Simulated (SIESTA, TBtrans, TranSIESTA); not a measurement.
# Transport through Cu(111) with the stacking steps - - -, part 3 of 3

Which level of theory is enough for the transmission of Cu(111) with the stacking steps - - -? The current runs along the third cell vector; the first and last atoms are layers of the leads.

SIESTA 5.4.2, TranSIESTA 5.4.2 and TBtrans 5.4.2; PBE, numerical atomic orbitals (DZP), PseudoDojo norm-conserving files converted to PSML; other levels are named step by step (the session's first sound run).

So far, transmission at the Fermi level: step 4 (transmission at zero bias, case PBE, DZP) 0.763; step 6 (transmission at zero bias, case basis DZ) 0.780; step 8 (T(E) at 0 V, case basis TZP, energy shift 0.002 Ry) 0.782.

In doubt: a PseudoDojo file used here is known to give poor structures and forces (steps 11, 12, 14, 15), which bears on pressures, cells, forces and phonons.

### Step 10. T(E) at 0 V, case functional LDA

This step: LDA, numerical atomic orbitals (DZP), PseudoDojo norm-conserving files converted to PSML; open system by non-equilibrium Green functions (TBtrans 5.4.2).

Contents of TBT.fdf:

```
TS.Voltage 0 eV
%block TBT.k
  20 0 0 0.0
  0 20 0 0.0
  0 0 1 0.0
%endblock TBT.k
%block TBT.Contour.line
  from -1.02 eV to 1.02 eV
  delta 0.04 eV
  method mid-rule
%endblock TBT.Contour.line
TBT.T.Bulk true
TBT.DOS.Gf true
TBT.T.Eig 0
TBT.Elecs.Eta 0.0001 eV
%include DEV.fdf
```

On the command line:

```bash
OMP_NUM_THREADS=1 mpirun -n 4 tbtrans TBT.fdf > lda.tbt0.out
```

Log:

```text
[set-up: chosen lines alone; mixer, timer, moment and ruler lines and repeats of a warning are left out throughout]
                           *  WELCOME TO TBtrans  *
reinit: Reading from file TBT.fdf
reinit: System Label: DEV
tbt: Number of transport k-points = 202
tbt: Electronic temperature (reference)             =  300.0000 K
tbt: No applied bias
tbt:           >> Electrodes <<
tbt: >> Left
tbt:   Chemical shift                               =    0.000000 eV
tbt:   Electronic temperature                       =  300.000000 K
[...]
tbt:   Electronic temperature                       =  300.000000 K
tbt:   Electrode self-energy imaginary Eta          =  0.1000E-03 eV
ts:              >> TBtrans contour <<
 Left principal cell is perfect!
 Right principal cell is perfect!
Region (9): [A]-device
  [ 4 -- 12 ]
  [ 1 -- 3 ]
  [ 4 -- 6 ]
  [ 13 -- 15 ]
  [ 10 -- 12 ]
Region (4): [TRI] device region
tbt: [memory] sum of electrode and sparse: 4.921 MB
tbt: Estimated file size of DEV.TBT.nc: 11.329 MB
[...]
Currents (ensure entire Fermi function window):
Left -> Right, V [V] / I [A]:  0.00000     V /  0.00000     A
Left -> Right, V [V] / P [W]:  0.00000     V /  0.00000     W
```

Wall time 57 s (4 MPI ranks of Intel Xeon Platinum 8488C (Sapphire Rapids), shared host); peak memory 0.21 GiB.

One spin. The transmission by energy, zero at the Fermi level:

energy (eV), transmission and a bar from the least value:
```
   -1.000      0.570 
   -0.960      0.592 ##
   -0.880      0.638 #######
   -0.840      0.654 #########
   -0.800      0.650 ########
   -0.720      0.651 ########
   -0.680      0.652 ########
   -0.640      0.652 ########
   -0.560      0.655 #########
   -0.520      0.644 ########
   -0.440      0.658 #########
   -0.400      0.668 ##########
   -0.360      0.680 ###########
   -0.280      0.730 ################
   -0.240      0.785 ######################
   -0.200      0.792 #######################
   -0.120      0.786 ######################
   -0.080      0.783 ######################
   -0.040      0.766 ####################
    0.000      0.764 ####################
    0.040      0.764 ####################
    0.080      0.764 ####################
    0.120      0.765 ####################
    0.200      0.756 ###################
    0.240      0.759 ###################
    0.280      0.763 ####################
    0.360      0.767 ####################
    0.400      0.768 ####################
    0.440      0.771 ####################
    0.520      0.786 ######################
    0.560      0.796 #######################
    0.640      0.864 ##############################
    0.680      0.838 ###########################
    0.720      0.839 ###########################
    0.800      0.840 ############################
    0.840      0.840 ############################
    0.880      0.840 ############################
    0.960      0.825 ##########################
    1.000      0.825 ##########################
```

The conductance is 0.767 G0, within 0.5 % of that of the case PBE, DZP. Per area that is a resistance of 9.7e-4 Ω µm², or 0.0390 fΩ m² once the contact resistance of the lead's 0.7988 channels (thermal mean) is taken off.

### Step 11. The junction at zero bias, case basis TZP

This step: PBE, numerical atomic orbitals (TZP), PseudoDojo norm-conserving files converted to PSML; open system by non-equilibrium Green functions (TranSIESTA 5.4.2).

Changed here: basis TZP. A smaller basis is cheaper as a rule and a larger one more complete; the conductance shows what that is worth. The electrode was run again at this level first.

Contents of DEV.fdf:

```
SystemLabel DEV
NumberOfAtoms 15
NumberOfSpecies 1
%block ChemicalSpeciesLabel
  1 29 Cu
%endblock ChemicalSpeciesLabel
LatticeConstant 1.0 Ang
%block LatticeVectors
  2.573869 0.000000 0.000000
  1.286934 2.229036 0.000000
  0.000000 0.000000 31.523325
%endblock LatticeVectors
AtomicCoordinatesFormat Ang
%block AtomicCoordinatesAndAtomicSpecies
  0.000000 0.000000 1.050777 1
  1.286934 0.743012 3.152332 1
  2.573869 1.486024 5.253887 1
  0.000000 0.000000 7.355442 1
  1.286934 0.743012 9.456997 1
  2.573869 1.486024 11.558552 1
  1.286934 0.743012 13.660107 1
  0.000000 0.000000 15.761662 1
  2.573869 1.486024 17.863217 1
  0.000000 0.000000 19.964772 1
  1.286934 0.743012 22.066327 1
  2.573869 1.486024 24.167882 1
  0.000000 0.000000 26.269437 1
  1.286934 0.743012 28.370992 1
  2.573869 1.486024 30.472547 1
%endblock AtomicCoordinatesAndAtomicSpecies
XC.Functional GGA
XC.Authors PBE
PAO.BasisSize TZP
PAO.EnergyShift 0.01 Ry
PAO.SplitNorm 0.15
Mesh.Cutoff 300 Ry
ElectronicTemperature 300 K
Spin non-polarized
MaxSCFIterations 200
SCF.MustConverge true
SCF.DM.Tolerance 0.002
SCF.H.Tolerance 0.03 eV
TS.SCF.DM.Tolerance 0.0001
TS.SCF.H.Tolerance 2.205e-04 Ry
SCF.Mixer.Method Pulay
SCF.Mixer.Weight 0.05
SCF.Mixer.History 10
WriteMullikenPop 1
%block kgrid.MonkhorstPack
  10 0 0 0.0
  0 10 0 0.0
  0 0 2 0.0
%endblock kgrid.MonkhorstPack
%block TS.Elecs
  Left
  Right
%endblock TS.Elecs
%block TS.Elec.Left
  HS ELEC.TSHS
  DM-init bulk
  chemical-potential Left
  semi-inf-direction -A3
  electrode-position 1
  bulk true
  Eta 0.0001 eV
  Out-of-core true
  tbt.Out-of-core false
%endblock TS.Elec.Left
%block TS.Elec.Right
  HS ELEC.TSHS
  DM-init bulk
  chemical-potential Right
  semi-inf-direction +A3
  electrode-position end -1
  bulk true
  Eta 0.0001 eV
  Out-of-core true
  tbt.Out-of-core false
%endblock TS.Elec.Right
%block TS.ChemPots
  Left
  Right
%endblock TS.ChemPots
%block TS.ChemPot.Left
  mu V/2
  contour.eq
    begin
      C-Left
      T-Left
    end
%endblock TS.ChemPot.Left
%block TS.Contour.C-Left
  part circle
  from -130.0 eV + V/2 to -10 kT + V/2
  points 40
  method g-legendre
%endblock TS.Contour.C-Left
%block TS.Contour.T-Left
  part tail
  from prev to inf
  points 10
  method g-fermi
%endblock TS.Contour.T-Left
%block TS.ChemPot.Right
  mu -V/2
  contour.eq
    begin
      C-Right
      T-Right
    end
%endblock TS.ChemPot.Right
%block TS.Contour.C-Right
  part circle
  from -130.0 eV - V/2 to -10 kT - V/2
  points 40
  method g-legendre
%endblock TS.Contour.C-Right
%block TS.Contour.T-Right
  part tail
  from prev to inf
  points 10
  method g-fermi
%endblock TS.Contour.T-Right
TS.Elecs.Neglect.Principal true
TS.Contours.Eq.Pole 2.5 eV
%block TS.Contours.nEq
  neq
%endblock TS.Contours.nEq
%block TS.Contour.nEq.neq
  part line
  from -|V|/2 - 5 kT to |V|/2 + 5 kT
  delta 0.02 eV
  method mid-rule
%endblock TS.Contour.nEq.neq
Diag.ParallelOverK true
SaveElectrostaticPotential true
DM.UseSaveDM true
SolutionMethod transiesta
TS.Voltage 0 eV
TS.SCF.dQ.Converge false
TS.Contours.nEq.Eta 0.005 eV
```

On the command line:

```bash
OMP_NUM_THREADS=1 mpirun -n 4 siesta DEV.fdf > tzp.scf0.out
```

Log:

```text
[...]
initatomlists: Number of atoms, orbitals, and projectors:     15   375   270
siesta: k-grid: Number of k-points = 116
ts: Voltage                                         =    0.0000 Volts
Attempting to read DM, EDM from TSDE file... Failed...
Attempting to read DM from file... Failed...
InitMesh: MESH = 24 x 24 x 360 = 207360
[...]
iscf     Eharris(eV)        E_KS(eV)     FreeEng(eV)     dDmax    Ef(eV) dHmax(eV)
[...]
ts-scf:   12   -86115.386603   -86115.453669   -86115.453669  0.001037 -2.613284  0.176210
[...]
ts-scf:   14   -86115.572696   -86115.555897   -86115.555897  0.000197 -2.613284  0.008404
ts-q:   170.785    56.785     0.215    56.785     0.215 -0.565E-03
ts-scf:   15   -86115.551697   -86115.554018   -86115.554018  0.000072 -2.613284  0.002620
[...]
SCF Convergence by DM+H criterion
max |DM_out - DM_in|         :     0.0000721815
max |H_out - H_in|      (eV) :     0.0026198788
     Q(TS) - Q(dev)          :    -0.0005652877
SCF cycle converged after 15 iterations
Total charge                  [Q]  :    284.99943
Excess charge                [dQ]  : -5.65288E-04
siesta:         Total =  -77376.726042
siesta:         Fermi =      -2.613284
Job completed
```

It took 3.8 min on 4 MPI ranks; peak memory 0.96 GiB.

The open region is not held to a fixed charge; it ends 5.6e-4 electron under neutrality, which is small.

### Step 12. Transmission at zero bias, case basis TZP

This step: PBE, numerical atomic orbitals (TZP), PseudoDojo norm-conserving files converted to PSML; open system by non-equilibrium Green functions (TBtrans 5.4.2).

TBT.fdf is that of step 10.

On the command line:

```bash
OMP_NUM_THREADS=1 mpirun -n 4 tbtrans TBT.fdf > tzp.tbt0.out
```

Log:

```text
[set-up: chosen lines alone; mixer, timer, moment and ruler lines and repeats of a warning are left out throughout]
                           *  WELCOME TO TBtrans  *
reinit: Reading from file TBT.fdf
reinit: System Label: DEV
tbt: Number of transport k-points = 202
tbt: Electronic temperature (reference)             =  300.0000 K
tbt: No applied bias
tbt:           >> Electrodes <<
tbt: >> Left
tbt:   Chemical shift                               =    0.000000 eV
tbt:   Electronic temperature                       =  300.000000 K
[...]
tbt:   Electronic temperature                       =  300.000000 K
tbt:   Electrode self-energy imaginary Eta          =  0.1000E-03 eV
ts:              >> TBtrans contour <<
 Left principal cell is perfect!
 Right principal cell is perfect!
Region (9): [A]-device
  [ 4 -- 12 ]
  [ 1 -- 3 ]
  [ 4 -- 6 ]
  [ 13 -- 15 ]
  [ 10 -- 12 ]
Region (4): [TRI] device region
tbt: [memory] sum of electrode and sparse: 7.551 MB
tbt: Estimated file size of DEV.TBT.nc: 14.867 MB
[...]
Currents (ensure entire Fermi function window):
Left -> Right, V [V] / I [A]:  0.00000     V /  0.00000     A
Left -> Right, V [V] / P [W]:  0.00000     V /  0.00000     W
```

Wall time 1.7 min (4 MPI ranks); peak memory 0.22 GiB.

One spin. Transmission against energy, zero at the Fermi level:

```csv
energy (eV),transmission
-1.000,0.563
-0.960,0.585
-0.880,0.630
-0.840,0.656
-0.800,0.650
-0.720,0.650
-0.680,0.651
-0.640,0.652
-0.560,0.654
-0.520,0.643
-0.440,0.658
-0.400,0.668
-0.360,0.681
-0.280,0.732
-0.240,0.785
-0.200,0.792
-0.120,0.785
-0.080,0.782
-0.040,0.765
0.000,0.764
0.040,0.764
0.080,0.764
0.120,0.765
0.200,0.756
0.240,0.760
0.280,0.763
0.360,0.767
0.400,0.768
0.440,0.772
0.520,0.789
0.560,0.817
0.640,0.863
0.680,0.838
0.720,0.839
0.800,0.840
0.840,0.841
0.880,0.841
0.960,0.826
1.000,0.826
```

The conductance is 0.766 G0, within 0.5 % of that of the case PBE, DZP. Per area that is a resistance of 9.7e-4 Ω µm², or 0.0437 fΩ m² once the contact resistance of the lead's 0.8021 channels (thermal mean) is taken off.

### Step 13. Levels compared

This step: transmission of one junction over levels of basis, functional and code, with cost (SIESTA post-processed).

The levels are set side by side. They share one geometry, unless a row names other leads, so they differ by the settings that each row names.

Times from shared hosts. Ladder, by row:

```csv
level,program,"T at E_F, sum over listed spins",conductance (G0),r.m.s. of T(E) from the first row,"core-minutes, all zero-bias steps"
"PBE, DZP",TBtrans,0.7633,0.7653,0,12.99
basis DZ,TBtrans,0.78,0.78,0.05308,7.17
"basis TZP, energy shift 0.002 Ry",TBtrans,0.7824,0.7796,0.01386,37.74
functional LDA,TBtrans,0.7644,0.7665,0.004548,13.33
basis TZP,TBtrans,0.7639,0.7659,0.004889,23.65
```

1e-10 stands for smaller values and for energies where a level's lead has no channel. The transmission by energy, zero at the Fermi level:

```csv
energy (eV),"PBE, DZP",basis DZ,"basis TZP, energy shift 0.002 Ry",functional LDA,basis TZP
-1.000,0.566,0.656,0.567,0.570,0.563
-0.920,0.607,0.658,0.618,0.613,0.606
-0.840,0.655,0.659,0.656,0.654,0.656
-0.760,0.649,0.661,0.651,0.649,0.649
-0.680,0.651,0.662,0.655,0.652,0.651
-0.600,0.653,0.676,0.657,0.653,0.653
-0.520,0.644,0.711,0.661,0.644,0.643
-0.440,0.659,0.750,0.657,0.658,0.658
-0.360,0.683,0.750,0.676,0.680,0.681
-0.280,0.727,0.779,0.755,0.730,0.732
-0.200,0.792,0.779,0.793,0.792,0.792
-0.120,0.784,0.780,0.791,0.786,0.785
-0.040,0.764,0.780,0.786,0.766,0.765
0.000,0.763,0.780,0.782,0.764,0.764
0.040,0.763,0.780,0.769,0.764,0.764
0.120,0.765,0.780,0.770,0.765,0.765
0.200,0.757,0.781,0.761,0.756,0.756
0.280,0.763,0.820,0.766,0.763,0.763
0.360,0.767,0.845,0.771,0.767,0.767
0.440,0.772,0.867,0.773,0.771,0.772
0.520,0.788,0.870,0.793,0.786,0.789
0.600,0.850,0.868,0.866,0.847,0.857
0.680,0.838,0.895,0.869,0.838,0.838
0.760,0.839,0.895,0.842,0.839,0.840
0.840,0.84,0.895,0.843,0.840,0.841
0.920,0.839,0.894,0.844,0.840,0.840
1.000,0.825,0.894,0.830,0.825,0.826
```

### Step 14. The junction at zero bias: xc = "DRSLL", weight = 0.3 and history = 16

This step: DRSLL, numerical atomic orbitals (DZP), PseudoDojo norm-conserving files converted to PSML; open system by non-equilibrium Green functions (TranSIESTA 5.4.2).

Changed here: functional DRSLL, weight 0.3, history 16. The functional moves the levels of the channel against the Fermi level. The pseudopotentials stay those of the first functional, a mismatch that the program tolerates. The electrode was run again at this level first.

Changes to DEV.fdf since step 11:

```diff
@@ -30,5 +30,5 @@
 %endblock AtomicCoordinatesAndAtomicSpecies
-XC.Functional GGA
-XC.Authors PBE
-PAO.BasisSize TZP
+XC.Functional VDW
+XC.Authors DRSLL
+PAO.BasisSize DZP
 PAO.EnergyShift 0.01 Ry
@@ -45,4 +45,4 @@
 SCF.Mixer.Method Pulay
-SCF.Mixer.Weight 0.05
-SCF.Mixer.History 10
+SCF.Mixer.Weight 0.3
+SCF.Mixer.History 16
 WriteMullikenPop 1
@@ -93,3 +93,3 @@
   part circle
-  from -130.0 eV + V/2 to -10 kT + V/2
+  from -140.0 eV + V/2 to -10 kT + V/2
   points 40
@@ -113,3 +113,3 @@
   part circle
-  from -130.0 eV - V/2 to -10 kT - V/2
+  from -140.0 eV - V/2 to -10 kT - V/2
   points 40
```

On the command line:

```bash
OMP_NUM_THREADS=1 mpirun -n 4 siesta DEV.fdf > dzp.v0.scf0.out
```

Log:

```text
[...]
initatomlists: Number of atoms, orbitals, and projectors:     15   285   270
siesta: k-grid: Number of k-points = 116
ts: Voltage                                         =    0.0000 Volts
Attempting to read DM, EDM from TSDE file... Failed...
Attempting to read DM from file... Failed...
InitMesh: MESH = 24 x 24 x 360 = 207360
[...]
iscf     Eharris(eV)        E_KS(eV)     FreeEng(eV)     dDmax    Ef(eV) dHmax(eV)
[...]
ts-scf:   37   -86307.281517   -86307.287706   -86307.287706  0.000449 -2.361044  0.057510
[...]
ts-scf:   39   -86307.272530   -86307.272763   -86307.272763  0.000140 -2.361044  0.005535
ts-q:   170.778    56.777     0.222    56.777     0.223 -0.264E-04
ts-scf:   40   -86307.271319   -86307.272073   -86307.272073  0.000031 -2.361044  0.000594
[...]
SCF Convergence by DM+H criterion
max |DM_out - DM_in|         :     0.0000313045
max |H_out - H_in|      (eV) :     0.0005943223
     Q(TS) - Q(dev)          :    -0.0000264057
SCF cycle converged after 40 iterations
Total charge                  [Q]  :    284.99997
Excess charge                [dQ]  : -2.64057E-05
siesta:         Total =  -77541.638404
siesta:         Fermi =      -2.361044
Job completed
```

Elapsed: 4.4 min, on 4 MPI ranks; peak memory 1.1 GiB.

The open region is not held to a fixed charge; it ends 2.6e-5 electron under neutrality, which is small.

### Step 15. Transmission at zero bias: xc = "DRSLL", weight = 0.3 and history = 16

This step: DRSLL, numerical atomic orbitals (DZP), PseudoDojo norm-conserving files converted to PSML; open system by non-equilibrium Green functions (TBtrans 5.4.2).

TBT.fdf is that of step 12.

On the command line:

```bash
OMP_NUM_THREADS=1 mpirun -n 4 tbtrans TBT.fdf > dzp.v0.tbt0.out
```

Log:

```text
[set-up: chosen lines alone; mixer, timer, moment and ruler lines and repeats of a warning are left out throughout]
                           *  WELCOME TO TBtrans  *
reinit: Reading from file TBT.fdf
reinit: System Label: DEV
tbt: Number of transport k-points = 202
tbt: Electronic temperature (reference)             =  300.0000 K
tbt: No applied bias
tbt:           >> Electrodes <<
tbt: >> Left
tbt:   Chemical shift                               =    0.000000 eV
tbt:   Electronic temperature                       =  300.000000 K
[...]
tbt:   Electronic temperature                       =  300.000000 K
tbt:   Electrode self-energy imaginary Eta          =  0.1000E-03 eV
ts:              >> TBtrans contour <<
 Left principal cell is perfect!
 Right principal cell is perfect!
Region (9): [A]-device
  [ 4 -- 12 ]
  [ 1 -- 3 ]
  [ 4 -- 6 ]
  [ 13 -- 15 ]
  [ 10 -- 12 ]
Region (4): [TRI] device region
tbt: [memory] sum of electrode and sparse: 4.856 MB
tbt: Estimated file size of DEV.TBT.nc: 11.329 MB
[...]
Currents (ensure entire Fermi function window):
Left -> Right, V [V] / I [A]:  0.00000     V /  0.00000     A
Left -> Right, V [V] / P [W]:  0.00000     V /  0.00000     W
```

Run time: 53 s. Hardware: 4 MPI ranks; peak memory 0.21 GiB.

One spin. Table of transmission by energy, zero at the Fermi level:

```csv
energy (eV),transmission
-1.000,0.584
-0.960,0.612
-0.880,0.660
-0.840,0.654
-0.800,0.652
-0.720,0.655
-0.680,0.656
-0.640,0.657
-0.560,0.659
-0.520,0.662
-0.440,0.658
-0.400,0.667
-0.360,0.680
-0.280,0.768
-0.240,0.789
-0.200,0.794
-0.120,0.790
-0.080,0.787
-0.040,0.785
0.000,0.773
0.040,0.768
0.080,0.767
0.120,0.768
0.200,0.757
0.240,0.761
0.280,0.764
0.360,0.769
0.400,0.771
0.440,0.772
0.520,0.786
0.560,0.796
0.640,0.867
0.680,0.868
0.720,0.840
0.800,0.841
0.840,0.842
0.880,0.842
0.960,0.842
1.000,0.828
```

The conductance is 0.775 G0, 1.3 % over that of the case PBE, DZP. Per area that is a resistance of 9.5e-4 Ω µm².

### Step 16. Summary of results

| Item | Value |
| --- | --- |
| conductance, PBE, DZP | 0.765 G₀ |
| conductance, basis DZ | 0.780 G₀ |
| conductance, basis TZP, energy shift 0.002 Ry | 0.780 G₀ |
| conductance, functional LDA | 0.767 G₀ |
| conductance, basis TZP | 0.766 G₀ |
| conductance, functional DRSLL, weight 0.3, history 16 | 0.775 G₀ |

What this shows: The conductance is 0.765 G0 by PBE, DZP and spans 0.765 (PBE, DZP) to 0.780 G0 (basis DZ) over the 5 levels of the ladder counted here; side tests aren't counted. So the choice moves it by 1.9 %; the share of each level's own lead channels that is reflected runs from 0.29 to 4.6 %. In the case PBE, DZP the junction passes 95 % of what the lead's channels allow, close to ballistic. Among rungs that give a conductance the cost spans 7.2 to 38 core-minutes on shared hosts, where costs within about 30 % count as alike and the number of cycles enters too; among the ladder's rungs the cheapest within 10 % of the conductance by PBE, DZP is basis DZ, a match at the Fermi level that need not hold over the whole curve. The geometry stands as built, unrelaxed. The transverse mesh and the energy step were not refined, so the conductance is not shown to be converged. TranSIESTA warns that the electrodes have fewer than the 20 k-points along the current that it recommends. Of the session's 19 records, 5 are not shown: repeated electrode runs and relaxations, cycles of the same form as earlier ones, some side tests of settings, or summaries that rest on unsound runs.

[Logs are printed without paths, hosts, clocks, repeated set-up lines and the standing remarks that a program may print on its own settings, such as how far it seeks lower states.]

[Hosts, paths, dates, database ids (printed as entryN), source tags and the programs' standing remarks are cut or masked in the printed files.]

[The hand estimate by Mott's formula is printed only where it lies within 25 % of the full integral.]
